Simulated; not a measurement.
# BP monolayer: modes against biaxial strain in the plane of the sheet, part 3 of 3

Wanted: the shifts of the zone-centre modes of BP monolayer with strain.

DFT LDA, scalar-relativistic, plane waves, PAW; PAW set soft_1.

So far, highest optical mode at the zone centre (no LO-TO term) (cm⁻¹): step 4 (modes at rest) 981; step 6 (strain 5 %) 809.

## 7. Ground state of a member: biaxial strain of -3 % in the plane of the sheet

The cell takes a biaxial strain of -3 % in the plane of the sheet. The cell is held, and symmetry fixes the atoms.

Input file input.yaml:

```yaml
crystal:
  lattice:
    - [3.0837028154, 0.0, 0.0]
    - [-1.5418514077, 2.6705649759, 0.0]
    - [0.0, 0.0, 23.8]
  atoms:
    - { symbol: B, position: [0.3333333333, 0.6666666667, 0.4201680672] }
    - { symbol: P, position: [0.6666666667, 0.3333333333, 0.4201680672] }
  periodic: [true, true, false]
kpoints:
  mp_grid: { grid: [12, 12, 1] }
hamiltonian:
  xc: lda
  pseudopotentials: { kind: paw, paw: { folder: soft_1 }, xc_functional: pbe }
scf:
  occupations: { method: gaussian, width: 0.02 }
output:
  forces: true
  stress: true
  eigenvalues: true
```

Started as:

```
$ dft run input.yaml --threads 4 --pin off --max-ram 16384MiB --backend cpu --events-out ev --progress --plain --runs-dir out
```

Numbers of over 12 decimals in the logs are rounded to 6 here.

Log:

```text
[...]
Crystal: 2 atoms, lattice volume = 195.998 Å³
Basis set: ecut = 420 eV, 3823 PW (Γ)
Bands: 8, of which v1, the nominal top of the filled ones, is band 4 counted from 1 (3 counted from 0)
Symmetry: 12 space group operations
[...]
k-points: 19 of 144 (time reversal used)
[...]
E sigma→0 (E₀):  -875.482210 eV
Fermi energy:    -4.751025 eV
[...]
--- 2D stress c σ (N/m, compression-positive) ---
        6.821410      -0.000000       0.000000
        0.000000       6.821410       0.000000
        0.000000       0.000000       0.000000
  P = ½ c Tr σ = 6.8214 N/m
--- Band table (eV; the first three rows and the last of 19) ---
[...]
° read free of the cell's end (the report's vacuum.weakly_bound_levels)
[key lines of the parts left out:]
SCF converged after 8 iterations
Free energy (F): -875.482210 eV
```

Elapsed: 1.2 s, on 4 threads of Arm Neoverse V1, shared host; peak memory 0.4 GiB.

Numbers from this step:

```yaml
gap_on_the_k_mesh: 0.6900 eV
area_per_atom: 4.118 Å²
```

The forces vanish by symmetry.

## 8. Zone-centre modes of the member: biaxial strain of -3 % in the plane of the sheet

The zone-centre modes follow for biaxial strain of -3 % in the plane of the sheet.

Changes to input.yaml since step 7:

```diff
@@ -15,6 +15,6 @@
 scf:
-  occupations: { method: gaussian, width: 0.02 }
+  occupations: { method: fixed }
 output:
-  forces: true
-  stress: true
   eigenvalues: true
+phonons:
+  method: dfpt
```

Log:

```text
[...]
Crystal: 2 atoms, lattice volume = 195.998 Å³
Basis set: ecut = 420 eV, 3823 PW (Γ), exchange–correlation on 48×48×320 points (8 copies of the dense FFT grid, shifted against one another)
Bands: 8, of which v1, the nominal top of the filled ones, is band 4 counted from 1 (3 counted from 0)
Symmetry: 12 space group operations
[...]
E sigma→0 (E₀):  -875.482185 eV
Fermi energy:    -5.096003 eV
[...]
--- Band table (eV; the first three rows and the last of 43) ---
[...]
° read free of the cell's end (the report's vacuum.weakly_bound_levels)
[...]
ASR residual: 6.124e-5 → 0.000e0 eV/Å²; symmetrization residual: 1.907e-6 eV/Å²
[...]
ASR residual per site (eV/Å²): 5.73e-5 6.12e-5
  Γ frequencies (cm⁻¹): 0.00 0.00 0.00 273.25 1095.02 1095.02
[...]
[key lines of the parts left out:]
SCF converged after 9 iterations
Free energy (F): -875.482185 eV
```

Elapsed: 8.8 s, on 4 threads; peak memory 0.54 GiB.

This step gave:

- gap on the k-mesh: 0.6899 eV
- sum-rule residual before enforcement: 6.12e-5 eV/Å²
- highest optical mode at the zone centre (no LO-TO term): 1095 cm⁻¹
- lowest optical zone-centre mode: 273.2 cm⁻¹

Without the LO-TO term. Patterns of degenerate modes are one choice out of their space. The modes at Γ (shares of kinetic energy by element, %):

| mode | frequency (cm⁻¹) | symmetry | B % | P % |
| --- | --- | --- | --- | --- |
| 1 | 0.0 | acoustic | 26 | 74 |
| 2 | 0.0 | acoustic | 26 | 74 |
| 3 | 0.0 | acoustic | 26 | 74 |
| 4 | 273.2 | A2'' | 74 | 26 |
| 5 | 1095.0 | E' | 74 | 26 |
| 6 | 1095.0 | E' | 74 | 26 |

Displacements in mode 4 (273.2 cm⁻¹), the largest set to 1:
```
B1   0.00  0.00  1.00
P2   0.00  0.00 -0.35
```

Displacements in mode 5 (1095.0 cm⁻¹), the largest set to 1:
```
B1   0.00  1.00  0.00
P2   0.00 -0.35  0.00
```

The lowest optical mode is real, 273 cm⁻¹, and the highest lies at 1095.0 cm⁻¹.

Between step 4 and this run (strain -3 %) the value for the highest optical mode at the zone centre (no LO-TO term) moves from 981 cm⁻¹ to 1095 cm⁻¹ (+12 %).

## 9. All members side by side

The members are set side by side, also those not shown above.

Energies are extrapolated to zero smearing, and E0 is that at rest; the cell is clamped and the atoms are relaxed. State of the crystal along the series:

```csv
strain (%),E - E0 (meV/atom),gap on mesh (eV)
-3,52.07,0.69
-2,22.52,0.7313
-1,5.479,0.7694
0,0,0.8041
1,5.189,0.8359
2,20.21,0.865
3,44.26,0.8913
4,76.61,0.9151
5,116.5,0.9365
```

Optical modes are counted from below at rest and tracked from member to member by their patterns, and modes that stay within 0.3 cm⁻¹ of each other stand once; labels, where given, are those at rest; the cell is clamped and the atoms are relaxed. Optical modes along the series:

| strain (%) | optical mode 1 A2'' (cm⁻¹) | optical mode 2 E' (cm⁻¹) |
| --- | --- | --- |
| -3 | 273.2 | 1095 |
| -2 | 291.3 | 1056 |
| -1 | 305.7 | 1018 |
| 0 | 317.1 | 981 |
| 1 | 326.1 | 944.9 |
| 2 | 333 | 909.7 |
| 3 | 338.1 | 875.4 |
| 4 | 341.6 | 842 |
| 5 | 343.6 | 809.4 |

Value and slope at zero strain of a cubic (a lower polynomial where under five rows exist) through the rows within 2 % of rest. Slopes at rest:

```
               mode  frequency (cm⁻¹)  shift per percent of strain (cm⁻¹)
optical mode 1 A2''             317.1                               10.17
  optical mode 2 E'               981                              -36.57
```

## 10. What came out

| Item | Value |
| --- | --- |
| members | 9 |
| highest optical mode at the zone centre (no LO-TO term), at rest | 981.0 cm⁻¹ |
| optical mode 1 A2'', shift per percent | 10.17 cm⁻¹ |
| optical mode 2 E', shift per percent | -36.57 cm⁻¹ |

**Reading.** Within 2 % of rest optical mode 1 A2'' bends away from a straight line, so a single slope holds only near rest. The fastest shift in the table of slopes is -36.6 cm⁻¹ for each percent (optical mode 2 E'). These are harmonic frequencies at zero temperature: anharmonic shifts, linewidths and thermal expansion are left out. The starting cell was built on a prototype and not taken from a measurement. The PAW files were made for PBE; the program adapts parts of them to the functional of the run, but their partial waves stay those of PBE, an approximation that was not tested in this session. Only the zone centre was solved, so an instability at another wavevector cannot show here. In a sheet the LO-TO splitting vanishes at the zone centre, so no such term is missing here.

[Logs are printed without paths, hosts, clocks, repeated set-up lines and the standing remarks that a program may print on its own settings, such as how far it seeks lower states.]

[Hosts, paths, dates, database ids (printed as entryN), source tags and the programs' standing remarks are cut or masked in the printed files.]
